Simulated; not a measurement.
# Sc(0001) / 1 layer Zr(0001) / Sc(0001): conductance against the span of the transmission's k-mesh, part 2 of 2

A convergence study of Sc(0001) / 1 layer Zr(0001) / Sc(0001) over the span of the transmission's k-mesh.

unnamed code; plane-wave DFT, PBE, PAW files; ballistic transport by layer matching (Landauer), zero bias.

So far, transmission per spin nearest the Fermi level: step 4 (rung 3) 1.08; step 5 (rung 4) 1.03. Also lead conductance per cell (G₀): step 4 1.41; step 5 1.41.

## 6. Rung 5

This rung of a ladder sets the span of the transmission's k-mesh to 100 Å.

The input, input.yaml:

```yaml
crystal:
  lattice:
    - [3.3088, 0.0, 0.0]
    - [-1.6544, 2.865504856, 0.0]
    - [0.0, 0.0, 26.1614203035]
  atoms:
    - { symbol: Sc, position: [0.3333333333, 0.6666666667, 0.0503413035] }
    - { symbol: Sc, position: [0.6666666667, 0.3333333333, 0.1510239106] }
    - { symbol: Sc, position: [0.3333333333, 0.6666666667, 0.2517065176] }
    - { symbol: Sc, position: [0.6666666667, 0.3333333333, 0.3523891246] }
    - { symbol: Zr, position: [0.3333333333, 0.6666666667, 0.4496586965] }
    - { symbol: Sc, position: [0.6666666667, 0.3333333333, 0.5469282683] }
    - { symbol: Sc, position: [0.3333333333, 0.6666666667, 0.6476108754] }
    - { symbol: Sc, position: [0.6666666667, 0.3333333333, 0.7482934824] }
    - { symbol: Sc, position: [0.3333333333, 0.6666666667, 0.8489760894] }
    - { symbol: Sc, position: [0.6666666667, 0.3333333333, 0.9496586965] }
kpoints:
  mp_grid: { grid: [11, 11, 2] }
hamiltonian:
  xc: pbe
scf:
  occupations: { method: fermi_dirac, width: 0.1 }
output:
  transmission:
    leads: [[0, 2]]
    kmesh: [36, 36]
    e_range: [-0.27, 0.27]
    de: 0.036
```

Run with:

```sh
dft run input.yaml --threads 4 --pin off --max-ram 8192MiB --backend cpu --events-out ev --progress --plain --runs-dir out
```

Numbers of over 12 decimals in the logs are rounded to 6 here.

Log:

```text
[...]
Crystal: 10 atoms, lattice volume = 248.046 Å³
Basis set: ecut = 420 eV, 4935 PW (Γ)
Bands: 67, of which v1, the nominal top of the filled ones, is band 56 counted from 1 (55 counted from 0)
Symmetry: 12 space group operations
[...]
k-points: 32 of 242 (time reversal used)
[...]
--- Transmission ---
  basis      : 85 plane waves across, 39 finite elements along
  points     : 127, standing for a mesh of 36 x 36
[...]
filled         : 2.0 meV under the level at which it is neutral
    channels       : 1.453704e0 a spin
[...]
slowest decay  : 0.0561 /Å at (0.3333, 0.3056)
  junction   : crystal 0 to crystal 0, -0.70 to 20.20 Å
    transmission   : 1.058954e0 a spin
[...]
resistance     : 3.2748e-4 Ω µm² beyond half of each lead's own
[key lines of the parts left out:]
SCF converged after 8 iterations
Free energy (F): -23406.414041 eV
Fermi energy:    9.551041 eV
```

Elapsed: 2.4 min, on 4 threads of Arm Neoverse V2, shared host; peak memory 0.84 GiB.

Numbers from this step:

```
ballistic conductance of the lead                                          : 1.16e15 S/m²
estimated errors of the lead's conductance                                 : 0, 1, 0.1 % (band edges, k-mesh, distance from neutral)
lead conductance per cell                                                  : 1.414 G₀
conductance of the junction                                                : 8.39e14 S/m²
junction conductance per cell                                              : 1.026 G₀
estimated errors of the junction's conductance                             : 0.3, 1.2, 1, 3.6, 0.1 % (energy step, band edges, k-mesh, leads' steps, distance from neutral)
area resistance that the stack adds (contact term taken off, spin by spin) : 0.3275 fΩ m²
```

Per spin. Transmission, zone mean against energy, zero at the Fermi level:

```
energy (eV)  transmission, zone mean
     -0.270                    0.576
     -0.234                    0.681
     -0.198                    0.760
     -0.162                    0.826
     -0.126                    0.893
     -0.090                    0.940
     -0.054                    0.989
     -0.018                     1.03
      0.018                     1.06
      0.054                     1.06
      0.090                    0.984
      0.126                    0.875
      0.162                    0.606
      0.198                    0.449
      0.234                    0.393
      0.270                    0.383
```

The conductance of the junction is 8.4e14 S/m², 0.10 % under the 8.4e14 S/m² of the last finished run, within the error estimates, leads' steps apart, of 3.3 and 1.2 %.

## 7. Rung 6

This rung of a ladder sets the span of the transmission's k-mesh to 150 Å.

input.yaml: that of step 6 with these lines changed.

```diff
@@ -25,3 +25,3 @@
     leads: [[0, 2]]
-    kmesh: [36, 36]
+    kmesh: [54, 54]
     e_range: [-0.27, 0.27]
```

Log:

```text
[...]
Crystal: 10 atoms, lattice volume = 248.046 Å³
Basis set: ecut = 420 eV, 4935 PW (Γ)
Bands: 67, of which v1, the nominal top of the filled ones, is band 56 counted from 1 (55 counted from 0)
Symmetry: 12 space group operations
[...]
k-points: 32 of 242 (time reversal used)
[...]
--- Transmission ---
  basis      : 85 plane waves across, 39 finite elements along
  points     : 271, standing for a mesh of 54 x 54
[...]
filled         : 2.0 meV under the level at which it is neutral
    channels       : 1.444444e0 a spin
[...]
slowest decay  : 0.0120 /Å at (0.3333, 0.2963)
  junction   : crystal 0 to crystal 0, -0.70 to 20.20 Å
    transmission   : 1.062293e0 a spin
[...]
resistance     : 3.2792e-4 Ω µm² beyond half of each lead's own
[key lines of the parts left out:]
SCF converged after 8 iterations
Free energy (F): -23406.414041 eV
Fermi energy:    9.551041 eV
```

It took 5.2 min on 4 threads; peak memory 0.84 GiB; 18 min of CPU time.

This step gave:

```yaml
estimated_errors_of_the_lead_s_conductance: 0, 0.4, 0 % (band edges, k-mesh, distance from neutral)
lead_conductance_per_cell: 1.415 G₀
estimated_errors_of_the_junction_s_conductance: 0.4, 0.3, 0.4, 2.2, 0.1 % (energy step, band edges, k-mesh, leads' steps, distance from neutral)
area_resistance_that_the_stack_adds_contact_term_taken_off_spin_by_spin: 0.3279 fΩ m²
```

The conductance of the junction is 8.4e14 S/m², 0.014 % under the 8.4e14 S/m² of the last finished run, within the error estimates, leads' steps apart, of 1.2 and 0.4 %.

## 8. All levels side by side

Times are for 4 threads of Arm Neoverse V2, shared host. The series side by side:

```
no.  rung (Å)  conductance of the junction (S/m²)  area resistance that the stack adds (contact term taken off, spin by spin) (fΩ m²)     time  memory (GiB)
  1        35                             8.26e14                                                                              0.3460     39 s          0.84
  2        60                             8.40e14                                                                              0.3238     67 s          0.84
  3       100                             8.39e14                                                                              0.3275  2.4 min          0.84
  4       150                             8.39e14                                                                              0.3279  5.2 min          0.84
```

The runs together. The transmission, zone mean by energy, zero at the Fermi level:

```
energy (eV)     35     60    100    150
     -0.270  0.551  0.566  0.576  0.584
     -0.234  0.710  0.680  0.681  0.672
     -0.198  0.785  0.765  0.760  0.761
     -0.162  0.855  0.823  0.826  0.830
     -0.126  0.894  0.887  0.893  0.888
     -0.090  0.930  0.947  0.940  0.944
     -0.054  0.983  0.989  0.989  0.988
     -0.018   1.08   1.03   1.03   1.03
      0.018   1.02   1.06   1.06   1.06
      0.054   1.03   1.04   1.06   1.05
      0.090  0.957  0.983  0.984  0.988
      0.126  0.914  0.899  0.875  0.874
      0.162  0.661  0.649  0.606  0.620
      0.198  0.391  0.481  0.449  0.426
      0.234  0.348  0.383  0.393  0.382
      0.270  0.372  0.369  0.383  0.386
```

## 9. What came out

```json
{"conductance, span of the transmission's k-mesh 35": "0.8262×10¹⁵ S/m²", "conductance, span of the transmission's k-mesh 60": "0.8395×10¹⁵ S/m²", "conductance, span of the transmission's k-mesh 100": "0.8387×10¹⁵ S/m²", "conductance, span of the transmission's k-mesh 150": "0.8385×10¹⁵ S/m²"}
```

Over the ladder the conductance spans 7.6 %. Distance from the last rung (150, 5.2 min): 10: 7.0 % in 15 s; 20: 0.44 % in 21 s; 35: 1.5 % in 39 s; 60: 0.12 % in 67 s; 100: 0.014 % in 2.4 min. From 20 on, every rung lies within 2 % of the last, at 6.6 % of its time. That rung is coarser than advised, so other results of it aren't to be trusted. The area resistance, a difference of two terms and so more sensitive, spans 0.324 to 0.346 fΩ m² over the rungs at advised settings. The last rung is a reference, not a proven limit, and errors from the settings that all rungs share don't show in this ladder. Zr(0001) is stretched by 2.4 % in plane to fit Sc(0001).

[Logs are printed without paths, hosts, clocks, repeated set-up lines and the standing remarks that a program may print on its own settings, such as how far it seeks lower states.]

[Hosts, paths, dates, database ids (printed as entryN), source tags and the programs' standing remarks are cut or masked in the printed files.]
